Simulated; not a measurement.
# TeMoS (2H monolayer): band gap by G0W0 on PBE

How far does one-shot GW move the PBE gap of TeMoS (2H monolayer)?

Calculated with an electronic-structure code; PBE, then G0W0 on it, plane waves, PAW.

**1. Starting point**

The cell holds 3 atoms: 1 Mo, 1 S and 1 Te. Its edges and angles: a = 3.367 Å, b = 3.367 Å, c = 34.000 Å, α = 90.0°, β = 90.0°, γ = 120.0°. Vacuum lies along c.

As a file:

```cif
data_structure
_symmetry_space_group_name_H-M 'P 1'
_symmetry_Int_Tables_number 1
_cell_length_a 3.3675
_cell_length_b 3.3675
_cell_length_c 34.0000
_cell_angle_alpha 90.000
_cell_angle_beta 90.000
_cell_angle_gamma 120.000
_cell_volume 333.91
loop_
_atom_site_label
_atom_site_type_symbol
_atom_site_fract_x
_atom_site_fract_y
_atom_site_fract_z
_atom_site_occupancy
Mo1 Mo 0.33333 0.66667 0.50000 1
S2 S 0.66667 0.33333 0.54971 1
Te3 Te 0.66667 0.33333 0.45029 1
```

The start is a generated structure, not a measured one. In the band run's own cell and settings the largest force is 0.12 eV/Å. Spin-orbit coupling is left out unless a step names it. The Coulomb interaction is cut off across the vacuum.

**2. Relaxation**

The structure is relaxed first.

This step: DFT, PBE-D3(BJ), plane waves, PAW; PAW set soft_1.

Input file input.yaml:

```yaml
crystal:
  lattice:
    - [3.3675, 0.0, 0.0]
    - [-1.68375, 2.9163405472, 0.0]
    - [0.0, 0.0, 34.0]
  atoms:
    - { symbol: Mo, position: [0.3333333333, 0.6666666667, 0.5] }
    - { symbol: S, position: [0.6666666667, 0.3333333333, 0.5497058823] }
    - { symbol: Te, position: [0.6666666667, 0.3333333333, 0.4502941177] }
  periodic: [true, true, false]
kpoints:
  mp_grid: { grid: [9, 9, 1] }
hamiltonian:
  xc: pbe
  dispersion: d3bj
  pseudopotentials: { kind: paw, paw: { folder: soft_1 } }
scf:
  occupations: { method: fermi_dirac, width: 0.02 }
relax:
  f_tol: 0.01
  max_steps: 100
  cell: {}
output:
  write_density: true
  write_potential: true
  elf: true
  volumetric_format: npy
```

Started as:

```console
> dft run input.yaml --threads 8 --pin off --max-ram 17510MiB --backend cpu --events-out ev --progress --plain --runs-dir out
```

Numbers of over 12 decimals in the logs are rounded to 6 here.

The program printed:

```text
Engine: dft, aarch64-unknown-linux-gnu
Pseudopotentials: kind: paw
Pseudopotential: Mo, paw, valence charge 14, recommended cutoff 420 eV (normal), soft_1/Mo.paw
Pseudopotential: S, paw, valence charge 6, recommended cutoff 420 eV (normal), soft_1/S.paw
Pseudopotential: Te, paw, valence charge 16, recommended cutoff 420 eV (normal), soft_1/Te.paw
Functional definition: PBE
  parameter kappa = 0.804
  parameter beta = 0.066725
  exchange = pbe_x(kappa = kappa, mu = beta*pi^2/3)
  correlation = pbe_c(beta = beta)
Crystal: 3 atoms, lattice volume = 333.906 Å³
Basis set: ecut = 420 eV, 6581 PW (Γ), exchange–correlation on 48×48×480 points (8 copies of the dense FFT grid, shifted against one another)
Bands: 22, of which v1, the nominal top of the filled ones, is band 18 counted from 1 (17 counted from 0)
Symmetry: 6 space group operations
Space group: P3m1 (ITA 156), of the structure as read, at distance tolerance 6.9e-5 Å
k-points: 12 of 81 (time reversal used)
Non-local potential: Mo, projectors of the file, l = 0: 3, l = 1: 2, l = 2: 2, l = 3: 1
Non-local potential: S, projectors of the file, l = 0: 2, l = 1: 2, l = 2: 1
Non-local potential: Te, projectors of the file, l = 0: 2, l = 1: 2, l = 2: 2, l = 3: 1
PAW form: soft (Blöchl's): semilocal exchange-correlation on the pseudo side does not see the compensation charge
PAW one-centre angular grid: Mo, 590 points (default); XC on 64 Gauss nodes
PAW one-centre angular grid: S, 110 points (default); XC on 64 Gauss nodes
PAW one-centre angular grid: Te, 590 points (default); XC on 64 Gauss nodes
Initial density: superposition of atomic densities (neutral atoms: chi_scale 0, normalization atom)
Initial wavefunctions: pseudopotential atomic-orbital guess
Functional: x = pbe(κ = 0.804, μ = 0.219515), c = pbe(β = 0.066725)
SCF iter   1: F=—  HF=-12841.251283 eV  |F-HF|=—  |Δ(HF+E_count)|=         —  Δρ=3.01e-2  dr2=5.52e0  ethr=3.10e-3  ⟨swp⟩=19.2  Hψ=2534  notcnv=0
preconditioner: auto → Resta (q_TF=auto, 1.882 Å⁻¹)  ε∞=2.2  [insulator: Δε(μ)=1.406 eV  Ē_g=7.862 eV  σ=0.020 eV  W_gap=1.00  n_scr=20 (ndim 8)  ℏωp=8.6 eV  f_vac=0.775  D(μ)=0.00/eV (n_scr^D=0)  ε∞_Penn≈2.2  vacuum switching on, ρ_ref=4.5e-3 e/Å³]
SCF iter   2: F=—  HF=-12841.585161 eV  |F-HF|=—  |Δ(HF+E_count)|=   3.34e-1  Δρ=3.18e-2  dr2=1.61e1  ethr=3.10e-3  ⟨swp⟩=4.9  Hψ=833  notcnv=0  recentre
SCF iter   3: F=—  HF=-12840.427909 eV  |F-HF|=—  |Δ(HF+E_count)|=    1.16e0  Δρ=1.48e-2  dr2=1.55e0  ethr=3.10e-3  ⟨swp⟩=5.0  Hψ=743  notcnv=0
SCF iter   4: F=—  HF=-12840.214790 eV  |F-HF|=—  |Δ(HF+E_count)|=   2.13e-1  Δρ=4.78e-3  dr2=2.32e-1  ethr=3.10e-3  ⟨swp⟩=4.1  Hψ=532  notcnv=0
SCF iter   5: F=—  HF=-12840.196209 eV  |F-HF|=—  |Δ(HF+E_count)|=   1.86e-2  Δρ=2.41e-3  dr2=1.83e-2  ethr=6.44e-4  ⟨swp⟩=3.3  Hψ=503  notcnv=0
SCF iter   6: F=—  HF=-12840.195422 eV  |F-HF|=—  |Δ(HF+E_count)|=   7.87e-4  Δρ=6.86e-4  dr2=2.65e-3  ethr=5.07e-5  ⟨swp⟩=3.8  Hψ=641  notcnv=0
SCF iter   7: F=—  HF=-12840.195317 eV  |F-HF|=—  |Δ(HF+E_count)|=   1.05e-4  Δρ=2.21e-4  dr2=2.32e-4  ethr=7.35e-6  ⟨swp⟩=3.3  Hψ=580  notcnv=0
SCF iter   8: F=—  HF=-12840.195299 eV  |F-HF|=—  |Δ(HF+E_count)|=   1.85e-5  Δρ=8.42e-5  dr2=3.41e-5  ethr=6.44e-7  ⟨swp⟩=3.9  Hψ=622  notcnv=0
SCF iter   9: F=—  HF=-12840.195261 eV  |F-HF|=—  |Δ(HF+E_count)|=   3.80e-5  Δρ=1.58e-5  dr2=1.33e-6  ethr=9.47e-8  ⟨swp⟩=3.2  Hψ=459  notcnv=0
SCF iter  10: F=—  HF=-12840.195261 eV  |F-HF|=—  |Δ(HF+E_count)|=   2.82e-7  Δρ=6.04e-6  dr2=2.85e-7  ethr=3.68e-9  ⟨swp⟩=3.0  Hψ=536  notcnv=0
SCF iter  11: F=-12840.195261 eV  HF=-12840.195261 eV  |F-HF|=1.39e-8  |Δ(HF+E_count)|=   2.67e-9  Δρ=1.39e-6  dr2=1.55e-8  ethr=2.78e-10  ⟨swp⟩=15.4  Hψ=2504  notcnv=0
SCF 1 converged in 11 iterations: F = -12840.195261 eV  dr2 = 1.55e-8
  greatest PAW one-centre occupation: 0.999 electrons in one spin orbital (limit 2), on the Mo atom at site 0 (counted from 0), in its partial waves of l = 0
relax step   1: F+E_penalty+E_count = -12840.19526086 eV  Δ(F+E_penalty+E_count) = +0.000e0 eV  max|allowed force component| = 5.343e0 eV/Å  Δτ_max = 0.0000 Å  P = +0.395 N/m  Ω = 333.906 Å³  fix = [c, alpha, beta]  reactions: c +0.000 N/m  (11 SCF iters, dr2 threshold 1.00e-7 eV, accepted)
[...]
relax step   2: F+E_penalty+E_count = -12840.68607381 eV  Δ(F+E_penalty+E_count) = -4.908e-1 eV  max|allowed force component| = 1.577e0 eV/Å  Δτ_max = 0.1950 Å  P = -2.191 N/m  Ω = 333.956 Å³  energy of the carried Pulay correction = -1.799e-6 eV  fix = [c, alpha, beta]  reactions: c -0.000 N/m  (10 SCF iters, dr2 threshold 3.00e-7 eV, accepted)
[...]
relax step   3: F+E_penalty+E_count = -12840.76389976 eV  Δ(F+E_penalty+E_count) = -7.783e-2 eV  max|allowed force component| = 3.827e-1 eV/Å  Δτ_max = 0.0426 Å  P = -0.900 N/m  Ω = 327.619 Å³  energy of the carried Pulay correction = +2.302e-4 eV  fix = [c, alpha, beta]  reactions: c -0.000 N/m  (8 SCF iters, dr2 threshold 3.00e-7 eV, accepted)
[...]
relax step   4: F+E_penalty+E_count = -12840.76985722 eV  Δ(F+E_penalty+E_count) = -5.957e-3 eV  max|allowed force component| = 1.554e-1 eV/Å  Δτ_max = 0.0290 Å  P = +0.213 N/m  Ω = 326.189 Å³  energy of the carried Pulay correction = +2.832e-4 eV  fix = [c, alpha, beta]  reactions: c +0.000 N/m  (8 SCF iters, dr2 threshold 3.00e-7 eV, accepted)
[...]
relax step   5: F+E_penalty+E_count = -12840.77092845 eV  Δ(F+E_penalty+E_count) = -1.071e-3 eV  max|allowed force component| = 7.547e-3 eV/Å  Δτ_max = 0.0102 Å  P = +0.008 N/m  Ω = 325.878 Å³  energy of the carried Pulay correction = +2.948e-4 eV  fix = [c, alpha, beta]  reactions: c +0.000 N/m  (6 SCF iters, dr2 threshold 3.00e-7 eV, accepted)
[...]
relax step   6: F+E_penalty+E_count = -12840.77063354 eV  Δ(F+E_penalty+E_count) = +2.949e-4 eV  max|allowed force component| = 7.247e-3 eV/Å  Δτ_max = 0.0000 Å  P = +0.009 N/m  Ω = 325.878 Å³  fix = [c, alpha, beta]  reactions: c +0.000 N/m  stress off target by 9.13e-3 N/m on what of the cell is left free  SCF on the basis re-selected at this cell (its energy is not comparable with the rows above)  (9 SCF iters)
basis re-selected at this cell: Δ(F+E_penalty+E_count) = +2.949e-4 eV, ΔP = +0.001 N/m vs the last step (what re-selecting the basis moved, of the pressure what is left beyond the Pulay correction that the steps carried, after the strain that the cell walked since its last selection, with what the two solves' SCF thresholds leave and, on support functions, any second-order correction that the steps lacked; it is no m [...]
WARN: The input density's exchange-correlation potential varies sharply where the density is thin. Do not read a vacuum level from v_tot or v_xc, or from such a field of the output density. On a cell that repeats whose density bears no net charge and no dipole along the vacuum's axis use v_es (v_loc + v_h of the components); under efield.dipole_correction with no amplitude use v_es + v_field, which holds any external [...]
SCF converged after 9 iterations
Free energy (F): -12840.770634 eV
Harris-Foulkes:  -12840.770634 eV  (|F-HF|=4.37e-11)
Internal energy: -12840.770634 eV  (E = F + TS)
E sigma→0 (E₀):  -12840.770634 eV
Fermi energy:    -4.577823 eV
--- Per-component energies (eV) ---
  E_band       = -973.711992
  E_kinetic    = 701.010153
  E_local      = -87217.976485  (includes V_loc(G=0)·N_el)
  E_nonlocal   = 249.828181
  E_hartree    = 43132.281444
  E_xc         = -387.704234
  E_vxc        = -404.548286  (∫ρ·V_xc dr)
  E_paw        = -8492.452978  (= ΣΔE_a)
  E_vpaw       = -566.588735  (= ΣTr[D̂ρ^β])
  E_aug_tail   = 0.000137  (compensation charges beyond the density's cutoff)
  E_ewald      = 39175.325868
  E_disp       = -1.082720  (pairwise vdW)
  E_smearing   = -0.000000  (= −TS)
  E_closure    = -0.000000  (closes the sum)
  Σ components = -12840.770634   (vs F -12840.770634, Δ=0.00e0)
--- Forces (eV/Å), atoms counted from 1 ---
  atom   1  Mo     0.00000000    -0.00000000    -0.00179388
  atom   2  S      0.00000000     0.00000000    -0.00545358
  atom   3  Te     0.00000000     0.00000000     0.00724701
  max |Σ_I F_I| component: 4.50e-7 eV/Å
--- 2D stress c σ (N/m, compression-positive) ---
        0.009133       0.000000      -0.000000
        0.000000       0.009133      -0.000000
       -0.000000      -0.000000       0.000000
  P = ½ c Tr σ = 0.0091 N/m
--- Band table (eV; the first three rows and the last of 12) ---
  k-point 0: bands = [... 14 lower, -7.7581, -6.0837, -6.0837, -5.1644, -2.5543, -2.5543, -1.4222, -1.4222]
  k-point 1: bands = [... 14 lower, -7.5795, -6.3514, -6.2201, -5.2214, -2.7749, -2.4898 (-2.4898°), -2.4298, -1.6349]
  k-point 2: bands = [... 14 lower, -7.7534, -6.9015, -6.2851, -5.6545, -3.6542, -2.8172, -2.5872, -1.6054]
  k-point 11: bands = [... 14 lower, -8.5802, -8.3228, -7.2641, -5.4858, -3.9715, -3.0126, -2.2496, -0.8915]
  ° read free of the cell's end (the report's vacuum.weakly_bound_levels)
--- Relaxed structure (5 steps of the walk, 5 accepted, 1 SCFs on fresh bases) ---
  F+E_penalty+E_count = -12840.77063354 eV   max|allowed force component| = 7.247e-3 eV/Å   (the final SCF, on the basis selected at the relaxed cell)
  cell:  # Å, volume = 325.8776 Å³
    - [3.326768, 0, 0]
    - [-1.663384, 2.881065, 0]
    - [0, 0, 34.0]
  atoms:
    - { symbol: Mo, position: [0.333333, 0.666667, 0.504237] }
    - { symbol: S, position: [0.666667, 0.333333, 0.547745] }
    - { symbol: Te, position: [0.666667, 0.333333, 0.448018] }
```

It took 17 s on 8 threads of Arm Neoverse N1, shared host; peak memory 0.8 GiB.

The steps of the relaxation:

| step | energy less that of the first step (eV) | largest force component (eV/Å) | volume (Å³) |
| --- | --- | --- | --- |
| 1 | 0.0000 | 5.3428 | 333.91 |
| 2 | -0.4908 | 1.5768 | 333.96 |
| 3 | -0.5686 | 0.3827 | 327.62 |
| 4 | -0.5746 | 0.1554 | 326.19 |
| 5 | -0.5757 | 0.0075 | 325.88 |
| 6* | -0.5754 | 0.0072 | 325.88 |

Relaxation steps marked * repeat the geometry before them on a plane-wave basis chosen anew for their cell, so energy and pressure can jump there.

Forces are held to the 6 operations that the run works with; a distortion that breaks them can't arise in this run.

| cell as run | before | after | change |
| --- | --- | --- | --- |
| a (Å) | 3.367 | 3.327 | -1.2 % |
| b (Å) | 3.367 | 3.327 | -1.2 % |

The atoms that moved most (Å, along periodic axes as changes of fractional coordinates times the final cell, across vacuum about the mean position):

| atom | dx | dy | dz | length |
| --- | --- | --- | --- | --- |
| Mo1 | 0.000 | 0.000 | 0.144 | 0.144 |
| Te3 | 0.000 | 0.000 | -0.077 | 0.077 |
| S2 | 0.000 | 0.000 | -0.067 | 0.067 |

The relaxed structure:

```
Mo S Te
1.0
     3.32677    0.00000    0.00000
    -1.66338    2.88107    0.00000
     0.00000    0.00000   34.00000
Mo S Te
1 1 1
Direct
  0.33333 0.66667 0.50424
  0.66667 0.33333 0.54775
  0.66667 0.33333 0.44802
```

The program's warnings for this run: xc potential rough in thin density.

**3. The PBE band structure**

Levels along a band path and on the mesh show where this functional puts the band edges.

This step: DFT, PBE, plane waves, PAW; PAW set soft_1.

The cell differs from the one that the last finished run ended in (c 34.000 → 30.000 Å).

Input file input.yaml:

```yaml
crystal:
  lattice:
    - [3.3267677371, 0.0, 0.0]
    - [-1.6633838686, 2.8810653728, 0.0]
    - [0.0, 0.0, 30.0]
  atoms:
    - { symbol: Mo, position: [0.3333333333, 0.6666666667, 0.5072025434] }
    - { symbol: S, position: [0.6666666667, 0.3333333333, 0.5565121321] }
    - { symbol: Te, position: [0.6666666667, 0.3333333333, 0.4434878679] }
  periodic: [true, true, false]
kpoints:
  mp_grid: { grid: [6, 6, 1] }
  band_path:
    path:
      - [0, 0, 0]
      - [0.5, 0, 0]
      - [0.3333333333333, 0.3333333333333, 0]
      - [0, 0, 0]
    npoints: 10
hamiltonian:
  xc: pbe
  pseudopotentials: { kind: paw, paw: { folder: soft_1 } }
scf:
  occupations: { method: fermi_dirac, width: 0.02 }
  n_extra_bands: 5
output:
  eigenvalues: true
  forces: true
  stress: true
  write_density: true
  write_potential: true
  elf: true
  volumetric_format: npy
```

The program printed:

```text
[...]
Crystal: 3 atoms, lattice volume = 287.539 Å³
Basis set: ecut = 420 eV, 5705 PW (Γ), exchange–correlation on 48×48×432 points (8 copies of the dense FFT grid, shifted against one another)
Bands: 23, of which v1, the nominal top of the filled ones, is band 18 counted from 1 (17 counted from 0)
Symmetry: 6 space group operations
[...]
k-points: 7 of 36 (time reversal used)
[...]
SCF iter   1: F=—  HF=-12840.833526 eV  |F-HF|=—  |Δ(HF+E_count)|=         —  Δρ=3.16e-2  dr2=5.44e0  ethr=3.10e-3  ⟨swp⟩=18.3  Hψ=1573  notcnv=0
[...]
SCF iter  11: F=-12839.687129 eV  HF=-12839.687129 eV  |F-HF|=2.28e-8  |Δ(HF+E_count)|=   5.18e-8  Δρ=3.05e-6  dr2=3.51e-8  ethr=2.78e-10  ⟨swp⟩=29.3  Hψ=1898  notcnv=0
SCF 1 converged in 11 iterations: F = -12839.687129 eV  dr2 = 3.51e-8
[...]
NSCF: frozen V_eff on 31 k-points
SCF converged after 11 iterations
Free energy (F): -12839.687129 eV
[...]
Internal energy: -12839.687129 eV  (E = F + TS)
E sigma→0 (E₀):  -12839.687129 eV
Fermi energy:    -4.587463 eV
[...]
--- Forces (eV/Å), atoms counted from 1 ---
  atom   1  Mo     0.00000000    -0.00000000     0.01735827
  atom   2  S      0.00000000     0.00000000     0.10744048
  atom   3  Te    -0.00000000     0.00000000    -0.12479212
  max |Σ_I F_I| component: 6.63e-6 eV/Å
--- 2D stress c σ (N/m, compression-positive) ---
        1.875256       0.000000       0.000000
        0.000000       1.875256       0.000000
        0.000000       0.000000       0.000000
  P = ½ c Tr σ = 1.8753 N/m
--- Band table (eV; the first three rows and the last of 7) ---
  k-point 0: bands = [... 14 lower, -7.7581, -6.0838, -6.0838, -5.1650, -2.5543 (-2.5543°), -2.5543 (-2.5543°), -1.4222, -1.4222, ... 1 higher]
  k-point 1: bands = [... 14 lower, -7.6786, -6.6325, -6.2976, -5.3851, -3.2158, -2.7010, -2.5839, -1.6844, ... 1 higher]
  k-point 2: bands = [... 14 lower, -7.9680, -7.1850, -6.0797, -5.9947, -3.7674, -3.2643, -2.1288, -1.4131, ... 1 higher]
  k-point 6: bands = [... 14 lower, -8.5798, -8.3232, -7.2642, -5.4851, -3.9721, -3.0128, -2.2489, -0.8917, ... 1 higher]
  ° read free of the cell's end (the report's vacuum.weakly_bound_levels)
```

The job ended after 4.5 s (8 threads; peak memory 0.68 GiB; 30 s of CPU time).

This step gave:

```yaml
filled_bands: 18
gap: 1.165 eV
valence_top_at: Γ
conduction_bottom_at: k = (0.200, 0.200, 0.000)
least_direct_gap: 1.513 eV
cell_height: 30 Å
thickness_between_outer_atoms: 3.391 Å
ionisation_potential_top_face: 5.910 eV
electron_affinity_top_face: 4.745 eV
```

Over mesh and path the gap is 1.165 eV, from k = Γ to k = (0.200, 0.200, 0.000). The least direct gap found is 1.513 eV, at k = (0.333, 0.333, 0.000). On the 6×6×1 mesh alone the same run gives 1.193 eV, so that mesh misses an edge of PBE: 1.193 − 1.165 = +0.028 eV.

Electronic bands along the path, in eV, zero at the top of the highest nominally filled band:

| point | band 15 | band 16 | band 17 | band 18 | band 19 | band 20 | band 21 | band 22 |
| --- | --- | --- | --- | --- | --- | --- | --- | --- |
| Γ | -2.59 | -0.92 | -0.92 | 0.00 | 2.61 | 2.61 | 3.74 | 3.74 |
| halfway | -2.63 | -1.84 | -1.07 | -0.63 | 1.40 | 2.22 | 2.68 | 3.61 |
| M | -3.02 | -2.07 | -0.76 | -0.53 | 1.73 | 1.82 | 3.21 | 3.83 |
| halfway | -3.18 | -2.39 | -2.00 | -0.35 | 1.48 | 2.21 | 2.86 | 3.61 |
| K | -3.41 | -3.16 | -2.10 | -0.32 | 1.19 | 2.15 | 2.92 | 4.27 |
| halfway | -3.04 | -1.75 | -1.58 | -0.44 | 1.20 | 1.96 | 2.47 | 3.59 |
| Γ | -2.59 | -0.92 | -0.92 | 0.00 | 2.61 | 2.61 | 3.74 | 3.74 |

ELF in the ca plane at fractional y = 0.333, with atoms of S and Te within 0.2 Å of it. It is the smooth field of the valence electrons, not physical close to the nuclei.

Ten even steps from '0' (0.00) to '9' (0.94), each cell a mean:
```
00000000135776544552126888886310000000000000
00000001257875212453247746998631000000000000
00000001368974000343247303999741000000000000
00000001368974101343247524999741000000000000
00000000246886323553237878997520000000000000
00000000013566555542224677753100000000000000
00000000000123444322321233210000000000000000
00000000000012233212321121000000000000000000
00000000001345555422222465431000000000000000
```
Columns run along c (16.0 Å, from fractional 0.27 to 0.80 of the cell), rows up along a (3.3 Å). Atoms in or near the plane, at fractional coordinates: S at (0.56, 0.67), Te at (0.44, 0.67).

Electrostatic potential energy in the ca plane at fractional y = 0.333, with atoms of S and Te within 0.2 Å of it. With pseudopotentials it is smooth inside the atoms' cores, unlike the true potential.

Ten even steps from '0' (-40 eV) to '9' (1 eV), each cell a mean:
```
99999999999999998631147877774468999999999999
99999999999999998315405888720017999999999999
99999999999999997149913788600005999999999999
99999999999999997238704888710006999999999999
99999999999999998511126888752148999999999999
99999999999999998764467777777789999999999999
99999999999999999888888655688999999999999999
99999999999999999988888644689999999999999999
99999999999999999877778766788899999999999999
```
Columns run along c (16.0 Å, from fractional 0.21 to 0.74 of the cell; values clipped at the 3rd and 97th percentile), rows up along a (3.3 Å). Atoms in or near the plane, at fractional coordinates: S at (0.56, 0.67), Te at (0.44, 0.67).

(Continued in part 2 of 2.)

[Paths, hosts, dates, memory and timing lines, banners, echoed tables and standing remarks are left out of the program output.]

[Logs are printed without paths, hosts, clocks, repeated set-up lines and the standing remarks that a program may print on its own settings, such as how far it seeks lower states.]

[Runs of the session that timed out or met a known fault of the program may be left out.]

[Cells called generated may have been cut or substituted from an entry of the Crystallography Open Database or the Materials Project.]

[Hosts, paths, dates, database ids (printed as entryN), source tags and the programs' standing remarks are cut or masked in the printed files.]
